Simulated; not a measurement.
# Screening length and gate capacitance of a 1T-SnS₂/Al₂SSe bilayer from the polarisabilities of its free sheets

A designer of a layered gate stack would like to calculate each sheet once and then combine sheets freely. For 1T-SnS₂ under Al₂SSe, in AA stacking between two gate planes, we ask what screening length follows from the free monolayers, and what capacitance and equivalent oxide thickness it gives. SnS₂ is a known layered semiconductor; the free Al₂SSe sheet is treated here as hypothetical.

## From a sheet's dipole to a capacitance

Let the gates carry charge densities $\pm\sigma$. With no free charge between them, the displacement averaged over the plane is $D=\sigma$ everywhere, and the field in the empty regions is $F_0=D/\varepsilon_0$.

A sheet with induced dipole $p$ per cell of area $A$ lowers the voltage between the gates by $p/(\varepsilon_0A)$. For small fields the response is linear, $p=\alpha F_0$, and the reduction is $F_0\ell$ with

$$\ell=\frac{\alpha}{\varepsilon_0A}.$$

A uniform slab of thickness $t_s$ and permittivity $\varepsilon$ has the internal field $F_0/\varepsilon$, so that

$$\ell=t_s\left(1-\frac1\varepsilon\right).$$

An atomically thin sheet has no sharp $t_s$, and its $\varepsilon$ changes with the thickness chosen. The length $\ell$ needs no such choice.

The next approximation is to treat each sheet as uniformly polarised in its plane and electronically separate from its neighbour. Such a sheet makes no field outside itself. Each layer then feels the same $F_0$, and the screening lengths add, as for capacitors in series:

$$V=F_0\left(d-\sum_i\ell_i\right),\qquad \frac{C}{A}=\frac{\varepsilon_0}{d-\sum_i\ell_i}.$$

Here $C/A$ is the capacitance per gate area. A permanent dipole, which a sheet with unlike faces may carry, adds a constant to $V$ and drops out of the differential capacitance $d\sigma/dV$. Equating $C/A$ to that of an SiO₂ film gives

$$\mathrm{EOT}=\varepsilon_{ox}\left(d-\sum_i\ell_i\right).$$

## The bilayer in numbers

| quantity | symbol | value | unit | origin |
| --- | --- | --- | --- | --- |
| dipole of a cell per unit field along the normal, free 1T-SnS₂ monolayer, atoms held, small fields | $\alpha_a$ | 0.3076 | e Å²/V | computed [1] |
| area of its cell | $A_a$ | 11.64 | Å² | computed [1] |
| dipole of a cell per unit field along the normal, free Al₂SSe monolayer, atoms held, small fields | $\alpha_b$ | 0.4136 | e Å²/V | computed [1] |
| area of its cell | $A_b$ | 11.47 | Å² | computed [1] |
| distance between the outermost atomic planes of the stack | $t$ | 11.48 | Å | computed [1] |
| area of the stack's cell | $A_s$ | 11.53 | Å² | computed [1] |
| distance between the mid-planes of neighbouring sheets | $d_{12}$ | 7.584 | Å | computed [2] |
| gap of the stack along its band path | $E_g$ | 0.7882 | eV | computed [2] |
| distance from the outermost atoms to each gate's charge plane | $g$ | 4 | Å | chosen condition |
| relative permittivity of SiO₂ in the definition of the equivalent oxide thickness | $\varepsilon_{ox}$ | 3.9 | – | convention |

[1] Computed: unnamed code, plane-wave DFT, PBE-D3(BJ), built-in PAW; response to a field along the normal, atoms held.

[2] Computed: unnamed code, plane-wave DFT, PBE-D3(BJ), built-in PAW.

Constants: $\varepsilon_0$ = 8.8542×10⁻¹² F/m; $e$ = 1.6022×10⁻¹⁹ C.

With dipoles in e Å and fields in V/Å, the vacuum permittivity is needed in matching units:

$$\tilde\varepsilon_0=\frac{8.8542\times10^{-12}}{1.6022\times10^{-19}}\times10^{-10}=0.005526\ \mathrm{e/(V\,Å)}.$$

The two sheets give

$$\ell_a=\frac{0.3076}{0.005526\times11.64}=4.782\ \mathrm{Å},$$

$$\ell_b=\frac{0.4136}{0.005526\times11.47}=6.525\ \mathrm{Å},$$

and their sum is

$$\ell=4.782+6.525=11.31\ \mathrm{Å}.$$

The distance between the gates and the vacuum-equivalent thickness are

$$d=11.48+2\times4=19.48\ \mathrm{Å},$$

$$d_v=d-\ell=19.48-11.31=8.170\ \mathrm{Å}.$$

Since 1 F/m² is 100 µF/cm²,

$$\frac{C}{A}=\frac{8.8542\times10^{-12}}{8.170\times10^{-10}}\times100=1.084\ \mathrm{µF/cm^2},$$

$$\mathrm{EOT}=\frac{3.9\times8.170}{10}=3.19\ \mathrm{nm}.$$

The effective permittivity of the whole space between the gates is

$$\varepsilon_{eff}=\frac{d}{d_v}=\frac{19.48}{8.170}=2.38.$$

In the stack both sheets share one cell area, slightly smaller than that of free SnS₂ and slightly larger than that of free Al₂SSe. Spreading the same two dipoles over this common area gives

$$\ell'=\frac{0.3076+0.4136}{0.005526\times11.53}=11.32\ \mathrm{Å}.$$

## Does the sum hold?

The reference is a calculation of the whole free stack in a uniform field, at the same PBE-D3(BJ) level and with the atoms held. It tests the addition of the sheets; errors of the functional common to both sides are not tested.

| quantity | this estimate | held against | unit | estimate less reference |
| --- | --- | --- | --- | --- |
| screening length; reference: the whole stack in a field, dipole per area over ε₀ times the field | 11.31 | 11.53 (a) | Å | −0.22 (−1.9 %) |
| screening length with the stack's cell area | 11.32 | 11.53 (a) | Å | −0.21 (−1.8 %) |
| capacitance per area; reference: the same gates with the stack's own screening length | 1.084 | 1.114 (a) | µF/cm² | −0.030 (−2.7 %) |

(a) Full calculation, as in [1].

The sum is 0.22 Å too short, or 1.9 %. The change of cell area at fixed $\alpha$ repairs only 0.01 Å of this, as the numbers show. Strain also changes $\alpha$ itself, but a change of one per cent in $\alpha_a$ would move $\ell$ by only about 0.05 Å, and the two sheets are strained in opposite senses.

A likelier main cause, argued from its sign, is overlap of the sheets' orbitals. It lets charge move across the van der Waals gap and adds a dipole that neither free sheet can have. Some of the miss may also be numerical: the runs for the stack and for both free sheets warned of a rough exchange-correlation potential where the density is thin. The size of that effect is not established here.

The close capacitance is a weaker test than it looks. Of the 8.170 Å in $d_v$, 8 Å are the two chosen vacuum gaps. The stack itself contributes only $t-\ell=0.17$ Å, less than the error of the sum. Moving each gate by 1 Å would change $d_v$ by 2 Å, about a quarter, so the capacitance and the EOT describe this gate placement far more than they describe the material.

The reference screening length even exceeds $t$. Put into the slab formula with $t_s=t$, it would give a negative permittivity. Nothing unphysical has happened: the electron cloud extends beyond the outermost atomic planes, and $t$ is too small to serve as a dielectric thickness.

## Where the result applies

The response is electronic only. In a slowly varying gate field the atoms also move, which increases $\ell$ and the capacitance. This ionic part can be large in polar sheets, so the values above are not the full static response.

The gates are ideal charge planes. Contact with a real metal would shift charge and alter the gaps that dominate $d_v$. Linear response also requires the field to leave the stack's gap, computed as 0.7882 eV without a field, well open. One field direction narrows this gap; once it closes, charge passes from one sheet to the other.

## Rule of thumb

**For weakly coupled sheets, add the free-sheet screening lengths and subtract the sum from the gate distance.** In this bilayer the rule is good to about 0.2 Å. It is useful for the capacitance only while $d-\ell$ is much larger than that error, and this one example does not establish the same accuracy for strongly overlapping layers or for sheets that exchange charge.

Wall times in the study that this comes from, which may hold more runs than are used here (PBE-D3(BJ), cutoff 420 eV), on shared hosts:

| run | formula | atoms | k-mesh | hardware | runs | wall time |
| --- | --- | --- | --- | --- | --- | --- |
| SCF, bands and DOS | Al2SnSeS3 | 7 | 18×18×1 | 4 threads of Arm Neoverse V1 | 2 | 44 to 45 s each |
| SCF and bands | Al2SnSeS3 | 7 | 18×18×1 | 4 threads of Arm Neoverse V1 | 4 | 24 to 25 s each |
| SCF, bands and DOS | SnS2 | 3 | 18×18×1 | 2 threads of AMD EPYC 9R45 (Zen 5) | 1 | 3.8 s |
| SCF and bands | SnS2 | 3 | 18×18×1 | 2 threads of AMD EPYC 9R45 (Zen 5) | 2 | 4.1 s each |
| SCF, bands and DOS | Al2SeS | 4 | 18×18×1 | 4 threads of Intel Xeon Platinum 8375C at 2.90GHz (Ice Lake) | 2 | 20 s each |
| SCF and bands | Al2SeS | 4 | 18×18×1 | 4 threads of Intel Xeon Platinum 8375C at 2.90GHz (Ice Lake) | 4 | 6.3 to 7 s each |
| relaxation of atoms | Al2SeS | 4 | 12×12×1 | 4 threads of Intel Xeon Platinum 8375C at 2.90GHz (Ice Lake) | 2 | 5 to 5.5 s each |
